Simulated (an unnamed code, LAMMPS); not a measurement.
# Liquid Na2CO3 at 1140 K (108 atoms) in motion, part 3 of 3

Aim: follow liquid Na2CO3 at 1140 K (108 atoms) for a short time with forces from DFT, then look at structure and electrons in the last frame.

unnamed code; Kohn-Sham DFT, PBE, PAW (set soft_2), plane waves.

The cell: 18 C, 54 O and 36 Na. The network of bonds at the start is that of the classical potential that made the cell. The Brillouin zone is sampled at Γ only, in a cell whose shortest periodic width is 12 Å.

So far, density (g/cm³): step 5 (local order late in the run) 1.97.

## (6) Single point at the last frame

The last frame is solved once more, with the analyses that the dynamics left out.

input.yaml reads:

```yaml
crystal:
  lattice:
    - [11.71575, 0.0, 0.0]
    - [0.0, 11.71575, 0.0]
    - [0.0, 0.0, 11.71575]
  atoms:
    - { symbol: C, position: [0.28356, 0.09651, 0.5857] }
    - { symbol: O, position: [0.29051, 0.16022, 0.49304] }
    - { symbol: O, position: [0.33006, 0.001, 0.59513] }
    - { symbol: O, position: [0.21939, 0.13824, 0.66047] }
    - { symbol: C, position: [0.57728, 0.88705, 0.34261] }
    - { symbol: O, position: [0.56891, 0.90519, 0.45013] }
    - { symbol: O, position: [0.48269, 0.91202, 0.28331] }
    - { symbol: O, position: [0.66372, 0.83517, 0.30733] }
    - { symbol: C, position: [0.86096, 0.60517, 0.37612] }
    - { symbol: O, position: [0.88937, 0.71542, 0.37966] }
    - { symbol: O, position: [0.79169, 0.54597, 0.44853] }
    - { symbol: O, position: [0.9041, 0.5328, 0.30352] }
    - { symbol: C, position: [0.68261, 0.18933, 0.71355] }
    - { symbol: O, position: [0.6302, 0.2548, 0.65794] }
    - { symbol: O, position: [0.6683, 0.07462, 0.70558] }
    - { symbol: O, position: [0.75019, 0.22629, 0.78893] }
    - { symbol: C, position: [0.69886, 0.24025, 0.27125] }
    - { symbol: O, position: [0.6682, 0.1431, 0.31336] }
    - { symbol: O, position: [0.73636, 0.25523, 0.16426] }
    - { symbol: O, position: [0.6869, 0.32871, 0.32329] }
    - { symbol: C, position: [0.37873, 0.43361, 0.88019] }
    - { symbol: O, position: [0.41617, 0.36622, 0.81279] }
    - { symbol: O, position: [0.39447, 0.43441, 0.99601] }
    - { symbol: O, position: [0.31764, 0.51811, 0.83931] }
    - { symbol: C, position: [0.63513, 0.70738, 0.75717] }
    - { symbol: O, position: [0.52765, 0.72662, 0.75293] }
    - { symbol: O, position: [0.70808, 0.78718, 0.73902] }
    - { symbol: O, position: [0.67983, 0.60009, 0.76341] }
    - { symbol: C, position: [0.85554, 0.94611, 0.06826] }
    - { symbol: O, position: [0.75443, 0.94625, 0.00869] }
    - { symbol: O, position: [0.88973, 0.0419, 0.10464] }
    - { symbol: O, position: [0.9045, 0.84464, 0.07046] }
    - { symbol: C, position: [0.14079, 0.84841, 0.24525] }
    - { symbol: O, position: [0.2039, 0.77561, 0.1682] }
    - { symbol: O, position: [0.19075, 0.93194, 0.28019] }
    - { symbol: O, position: [0.04001, 0.81453, 0.27542] }
    - { symbol: C, position: [0.46706, 0.04687, 0.95328] }
    - { symbol: O, position: [0.4501, 0.05138, 0.06162] }
    - { symbol: O, position: [0.5026, 0.12859, 0.89461] }
    - { symbol: O, position: [0.4557, 0.94444, 0.89831] }
    - { symbol: C, position: [0.37724, 0.55107, 0.44564] }
    - { symbol: O, position: [0.34719, 0.51878, 0.3366] }
    - { symbol: O, position: [0.35272, 0.65609, 0.48617] }
    - { symbol: O, position: [0.44277, 0.47939, 0.49117] }
    - { symbol: C, position: [0.04108, 0.41661, 0.60413] }
    - { symbol: O, position: [0.97148, 0.32336, 0.61957] }
    - { symbol: O, position: [0.06454, 0.42551, 0.49625] }
    - { symbol: O, position: [0.10041, 0.47121, 0.68245] }
    - { symbol: C, position: [0.12898, 0.03183, 0.91074] }
    - { symbol: O, position: [0.02724, 0.01524, 0.85193] }
    - { symbol: O, position: [0.16238, 0.13406, 0.94153] }
    - { symbol: O, position: [0.19013, 0.95051, 0.91859] }
    - { symbol: C, position: [0.93965, 0.04467, 0.48562] }
    - { symbol: O, position: [0.04329, 0.07428, 0.46948] }
    - { symbol: O, position: [0.88307, 0.00988, 0.57886] }
    - { symbol: O, position: [0.87858, 0.02183, 0.39041] }
    - { symbol: C, position: [0.98206, 0.45815, 0.01226] }
    - { symbol: O, position: [0.87156, 0.466, 0.03765] }
    - { symbol: O, position: [0.02922, 0.55351, 0.04059] }
    - { symbol: O, position: [0.02775, 0.36894, 0.98601] }
    - { symbol: C, position: [0.06565, 0.76321, 0.70308] }
    - { symbol: O, position: [0.04917, 0.72939, 0.81004] }
    - { symbol: O, position: [0.99402, 0.75845, 0.62377] }
    - { symbol: O, position: [0.15808, 0.80055, 0.66814] }
    - { symbol: C, position: [0.13193, 0.27127, 0.23718] }
    - { symbol: O, position: [0.03626, 0.25979, 0.28169] }
    - { symbol: O, position: [0.16714, 0.18571, 0.1883] }
    - { symbol: O, position: [0.18857, 0.36414, 0.2286] }
    - { symbol: C, position: [0.56208, 0.602, 0.1305] }
    - { symbol: O, position: [0.57992, 0.56889, 0.23261] }
    - { symbol: O, position: [0.4812, 0.68098, 0.11989] }
    - { symbol: O, position: [0.63456, 0.58021, 0.05612] }
    - { symbol: Na, position: [0.81801, 0.37726, 0.70799] }
    - { symbol: Na, position: [0.13602, 0.5209, 0.33839] }
    - { symbol: Na, position: [0.37961, 0.74095, 0.29534] }
    - { symbol: Na, position: [0.0349, 0.83143, 0.46105] }
    - { symbol: Na, position: [0.5934, 0.85288, 0.11834] }
    - { symbol: Na, position: [0.34831, 0.80815, 0.53804] }
    [... 24 atom lines left out ...]
    - { symbol: Na, position: [0.23724, 0.59136, 0.66102] }
    - { symbol: Na, position: [0.53759, 0.47551, 0.70001] }
    - { symbol: Na, position: [0.79054, 0.69702, 0.93883] }
    - { symbol: Na, position: [0.7409, 0.86514, 0.52747] }
    - { symbol: Na, position: [0.70082, 0.09784, 0.51458] }
    - { symbol: Na, position: [0.45007, 0.06793, 0.40913] }
kpoints:
  mp_grid: { grid: [1, 1, 1] }
hamiltonian:
  xc: pbe
scf:
  occupations: { method: fixed }
output:
  forces: true
  stress: true
  populations: true
  dos:
    method: { smearing: { sigma: 0.1 } }
    de: 0.1
    projected: { site_lists: { C: [C], Na: [Na], O: [O] } }
  eigenvalues: true
  write_density: true
  write_potential: true
  volumetric_format: npy
```

The run is started by

```bash
dft run input.yaml --threads 4 --pin off --max-ram 8192MiB --backend cpu --events-out ev --progress --plain --runs-dir out
```

Numbers of over 12 decimals in the logs are rounded to 6 here.

The program printed:

```text
[...]
Crystal: 108 atoms, lattice volume = 1608.090 Å³
Basis set: ecut = 420 eV, 31439 PW (Γ), exchange–correlation on 160×160×160 points (8 copies of the dense FFT grid, shifted against one another)
Bands: 468, of which v1, the nominal top of the filled ones, is band 360 counted from 1 (359 counted from 0)
Symmetry: 1 space group operations
[...]
k-points: 1
[...]
SCF iter   1: F=—  HF=-88700.984423 eV  |F-HF|=—  |Δ(HF+E_count)|=         —  Δρ=2.68e-3  dr2=2.46e-1  ethr=1.77e-3  ⟨swp⟩=5.0  Hψ=1579  notcnv=0  defer=106
[...]
SCF iter  10: F=-88700.930360 eV  HF=-88700.930360 eV  |F-HF|=8.18e-9  |Δ(HF+E_count)|=   2.02e-7  Δρ=1.89e-6  dr2=5.18e-8  ethr=1.39e-11  ⟨swp⟩=19.0  Hψ=3846  notcnv=0
SCF 1 converged in 10 iterations: F = -88700.930360 eV  dr2 = 5.18e-8
[...]
WARN: The input density's exchange-correlation potential varies sharply where the density is thin. Do not read a vacuum level from v_tot or v_xc, or from such a field of the output density. On a cell that repeats whose density bears no net charge and no dipole along the vacuum's axis use v_es (v_loc + v_h of the components); [...]
SCF converged after 10 iterations
Free energy (F): -88700.930360 eV
[...]
Internal energy: -88700.930360 eV  (E = F + TS)
E sigma→0 (E₀):  -88700.930360 eV
Fermi energy:    3.130394 eV
[...]
--- Forces (eV/Å), atoms counted from 1 ---
  atom   1  C     -1.81773860     2.59035991    -2.20381380
  atom   2  O      1.67155536     0.05555378    -1.09078968
  atom   3  O      1.89930668    -2.28418714     0.01544267
  atom   4  O     -1.47731344     0.30134516     2.86617446
  atom   5  C     -2.54931200    -0.37381216     0.63978613
  atom   6  O     -0.00979241     1.24638976     2.21388449
  atom   7  O      1.38438602    -0.31834464    -0.49938511
  atom   8  O      1.20136365    -0.07052753    -1.95247079
  atom   9  C     -0.39946178    -1.49674508     1.16704542
  atom  10  O     -1.74893247    -3.21188263     0.79508759
  atom  11  O      0.48164057     2.48254417     0.71532091
  atom  12  O      0.88034253     2.02869108    -1.02224400
  atom  13  C      2.50137425    -5.72372620     4.53283649
  atom  14  O     -4.75309673     4.91393778    -5.68704264
[...]
atom 107  Na     0.05600587     0.07227283    -0.79022314
  atom 108  Na    -0.29409557    -0.41399549    -0.24579389
  max |Σ_I F_I| component: 1.98e-4 eV/Å
--- Stress (GPa, compression-positive) ---
        2.682800      -0.566332      -0.702288
       -0.566332       3.436802       0.685670
       -0.702289       0.685670       2.002565
  P = ⅓ Tr σ = 2.7074 GPa (27.074 kbar)
--- Band table (eV) ---
[...]
--- Löwdin populations: 108 sites ---
  site symbol       q [e]
     0      C      3.3540
     1      O      6.6910
     2      O      6.6374
[...]
107     Na      8.2150
  spilling = 0.006499 (of n_electrons = 720.000000)
```

It took 26 s on 4 threads of Arm Neoverse V2, shared host; peak memory 2.2 GiB; 99 s of CPU time.

The program notes that the exchange-correlation potential is rough where the density is thin.

The run gave:

* free energy: -88700.9304 eV
* free energy per atom: -821.3049 eV/atom
* SCF cycles: 10
* pressure: 2.707 GPa
* r.m.s. force component: 1.768 eV/Å
* longest force: 8.893 eV/Å
* Fermi energy: 3.13 eV
* gap (highest filled to lowest empty level): 1.672 eV
* spilling of the projection: 0.006499

Neighbours are counted within 3.09 Å (O-Na), 1.73 Å (O-C), the cutoffs taken from the dynamics.

Length of the force by element and coordination:

```csv
element,coordination,atoms,mean length of the force (eV/Å),spread,least,most
C,all,18,4.30,1.79,1.94,8.64
Na,all,36,0.841,0.608,0.232,3.00
Na,3,1,0.560,0,0.560,0.560
Na,4,9,1.17,0.735,0.556,3.00
Na,5,14,0.713,0.535,0.232,2.45
Na,6,10,0.868,0.501,0.273,2.13
Na,7,1,0.245,0,0.245,0.245
Na,8,1,0.309,0,0.309,0.309
O,all,54,2.84,1.65,0.731,8.89
O,2,1,2.06,0,2.06,2.06
O,3,5,3.33,1.02,2.14,5.18
O,4,22,2.85,1.51,0.772,5.97
O,5,23,2.63,1.81,0.731,8.89
O,6,3,3.91,1.79,2.16,6.37
```

Löwdin charges by element and coordination (they lack the spilled electrons, 0.043 e an atom on average):

```csv
element,coordination,atoms,mean charge (e),spread,least,most
C,all,18,0.638,0.0187,0.590,0.673
Na,all,36,0.790,0.0127,0.764,0.819
Na,3,1,0.800,0,0.800,0.800
Na,4,9,0.794,0.0137,0.774,0.816
Na,5,14,0.790,0.0097,0.774,0.805
Na,6,10,0.787,0.013,0.764,0.819
Na,7,1,0.764,0,0.764,0.764
Na,8,1,0.800,0,0.800,0.800
O,all,54,-0.653,0.0541,-0.772,-0.529
O,2,1,-0.643,0,-0.643,-0.643
O,3,5,-0.651,0.0308,-0.693,-0.616
O,4,22,-0.644,0.0644,-0.772,-0.529
O,5,23,-0.658,0.05,-0.736,-0.561
O,6,3,-0.675,0.0109,-0.685,-0.660
```

Density of states as counts of states in windows of 1 eV (from the Fermi level), total and the larger projections:

```csv
from (eV),to (eV),total,O p,Na s,C p,O s
-14,-10,0.0,0.0,0.0,0.0,0.0
-10,-9,6.0,3.2,0.2,0.0,1.7
-9,-8,25.9,14.6,1.0,0.5,7.0
-8,-7,38.0,23.5,0.7,7.9,4.8
-7,-6,72.1,45.9,0.9,16.4,7.7
-6,-5,2.1,1.3,0.0,0.5,0.2
-5,-4,6.1,5.8,0.2,0.0,0.0
-4,-3,46.9,44.3,1.6,0.1,0.1
-3,-2,82.9,80.0,1.2,0.2,0.2
-2,-1,26.8,26.2,0.2,0.1,0.0
-1,0,16.4,16.1,0.1,0.0,0.0
0,1,0.9,0.9,0.0,0.0,0.0
1,2,2.0,0.1,1.4,0.1,0.3
2,3,8.4,1.5,4.2,1.5,0.5
3,4,16.7,2.6,8.7,2.6,0.9
4,5,36.4,8.5,12.5,9.3,1.1
```

With fixed occupations the program's Fermi level is the highest filled level; weight inside the gap is the broadening of levels at its edges.

Between -26 and -14 eV lie 324 more states.

The stored curve holds about 648 of the 720 electrons; the rest, give or take the few that broadening carries across the Fermi level, lie in deeper levels below its range.

The levels nearest the highest filled one (over half full), pooled over k-points and spins:

```csv
level less the highest filled one (eV),occupation
-0.854,2
-0.817,2
-0.754,2
-0.522,2
-0.437,2
0,2
1.67,0
2.51,0
2.73,0
2.77,0
2.89,0
3.06,0
```

Electrostatic potential energy in the bc plane at fractional x = 0.041, with atoms of O and C and Na within 0.2 Å of it. With pseudopotentials it is smooth inside the atoms' cores, unlike the true potential.

Values in eV, 13 rows by 16 columns, each cell a mean:
```
  5   7   8   8   7 -14 -19  -1   3   6   8   3 -10  -1   7   7
-31   1   6   4   5   6   4   1   3   7   8  -3   2   7   8  -4
-12   4  -2 -31  -8   4   5   4   5   7   5 -32 -19   7   8   2
 -1   4   0 -16  -2   5   5   2   6   7   7 -12 -34  -1   3  -8
-17   4   5   5   5   0 -24 -17   4   7   7  -6 -25   2  -2 -36
  2   5   6   4   3   0 -31 -19   5   7   7   5   0   3   2  -1
-12 -32  -1 -11  -9   3 -25 -20   7   7   7   5  -8 -32  -6   4
 -1 -11   4   0   0   5   4   4   5   5   6   5  -4 -22  -2   5
  3   1   6   0 -10   6   6   5   3   4   6   7  -1  -7   6   6
-23 -35   1 -11 -32   2   8   7   6   5   5   7 -17 -31   3   4
 -2  -6   5   6   4   7   8   8   8   6   4   4   6   5   7   5
  7   7   7   6   5   7   7   6   0   0   6   4   5   6   7   7
  8   8   8   7   6  -9 -15  -6 -28 -23   7   2 -12  -2   6   7
```
Columns run along b (11.7 Å; values clipped at the 3rd and 97th percentile), rows up along c (11.7 Å). Atoms in or near the plane, at fractional coordinates: O at (0.81, 0.28), C at (0.42, 0.60), O at (0.02, 0.85), O at (0.07, 0.47), O at (0.55, 0.04), O at (0.37, 0.99), O at (0.73, 0.81), O at (0.26, 0.28), Na at (0.83, 0.46), Na at (0.97, 0.66), Na at (0.06, 0.25).

Valence density in the bc plane at fractional x = 0.041, with atoms of O and C and Na within 0.2 Å of it. It is the smooth field of the valence electrons, not physical close to the nuclei.

Ten steps, logarithmic in the rise over the least value, from '0' (0 e/Å³) to '9' (15 e/Å³), each cell a mean:
```
110000000147764333331000256410000
332100000024542111100000112100012
664200000001111110000012321000125
875210121000000000000136653100136
553113686200000000000247864100124
221003797200001110000135654200011
210001453100012332000013554210134
730000000122234442100013555311479
730000001233445432000013565311489
210000001234455421000012454210134
122210001112455421000001222110000
356641244212467631000000014652001
468752366312467531000000038995101
256641123101233210000000026874001
122210011100000000000000002321000
001000134421000000000000123431000
156411367752000000000000257753100
489831367752000000000000257863100
378721234431000000000000135542100
022100011110000000000000011110000
000000000000000001110000000000000
000000000000001124542100000000000
000000000023433346874100122100000
000000000146764446764100366410000
```
Columns run along b (11.7 Å), rows up along c (11.7 Å). Atoms in or near the plane, at fractional coordinates: O at (0.81, 0.28), C at (0.42, 0.60), O at (0.02, 0.85), O at (0.07, 0.47), O at (0.55, 0.04), O at (0.37, 0.99), O at (0.73, 0.81), O at (0.26, 0.28), Na at (0.83, 0.46), Na at (0.97, 0.66), Na at (0.06, 0.25).

Mean Löwdin charges: C +0.64, Na +0.79, O -0.65 e (they miss 0.65 % of the electrons, so they add up to more than the cell's charge). The largest share in the top eV of filled states is O p (99 % of the projected weight), and in the lowest eV of empty states Na s (61 % of the projected weight).

A closer look about O55, which has 6 bonded neighbours where the commonest count for O is 5: 8 atoms, nearest first, numbered in the order of the input, with positions taken from that point.

```csv
atom,x,y,z,distance (Å),bonds,Löwdin charge (e),Fx,Fy,Fz (eV/Å)
O55,0.00,0.00,0.00,0.00,6,-0.68,1.69,1.34,0.10
C53,0.66,0.41,-1.09,1.34,3,0.59,-2.61,-2.51,-3.06
O56,-0.05,0.14,-2.21,2.21,6,-0.68,0.94,2.04,2.30
Na92,2.04,-0.41,0.92,2.28,6,0.79,0.72,0.19,0.60
Na84,-0.45,0.45,2.29,2.37,4,0.79,0.46,-0.18,0.67
O54,1.88,0.75,-1.28,2.39,5,-0.58,-0.84,-1.27,2.04
Na106,-1.67,-1.70,-0.60,2.45,6,0.79,0.08,-0.49,0.25
Na107,-2.14,1.03,-0.75,2.49,6,0.79,0.06,0.07,-0.79
```

The column of bonds counts only the pairs O-Na within 3.09 Å, O-C within 1.73 Å; other neighbours, such as metal atoms beside each other in a compound, aren't counted, and periodic images can show an atom twice.

## (7) What came out

```json
{"mean temperature, second half": "1353 K", "temperature swing, second half": "131 K", "slope of the conserved energy against time, by least squares": "-1.052 meV/atom/ps", "free energy per atom": "-821.3049 eV/atom", "pressure": "2.707 GPa", "r.m.s. force component": "1.768 eV/Å", "gap (highest filled to lowest empty level)": "1.672 eV", "wall time of the 3 DFT runs": "35 min"}
```

What this shows: Over the second half of 174 fs the temperature averages 1353 K with swings of 131 K r.m.s. The conserved energy stays within 0.87 meV/atom, peak to peak. The mean temperature of 1353 K lies well off the 1140 K of the input, so the thermostat hasn't yet brought the run to equilibrium. The count of bonds goes from 244 in the first frame to 238 in the last, by one set of cutoffs: 44 pairs passed out of them and 38 came within. The run spans 0.17 ps, too short for its means to be equilibrium values. Counting bonds as in the table, all C atoms have 3, 39 % of Na atoms have 5 and 43 % of O atoms have 5 bonded neighbours. Filled and empty levels are parted by 1.67 eV (at Γ alone); a semilocal functional tends to put such gaps too low. In a disordered cell it changes from sample to sample and from frame to frame.

Caveats: The starting topology of bonds comes from the classical model; in DFT 44 of its 244 bonded pairs passed out of the cutoffs and 38 came within them. The pressure of 2.7 GPa is that of one thermal frame at a volume set beforehand, without the kinetic term.

[Logs are printed without paths, hosts, clocks, repeated set-up lines and the standing remarks that a program may print on its own settings, such as how far it seeks lower states.]

[Hosts, paths, dates, database ids (printed as entryN), source tags and the programs' standing remarks are cut or masked in the printed files.]
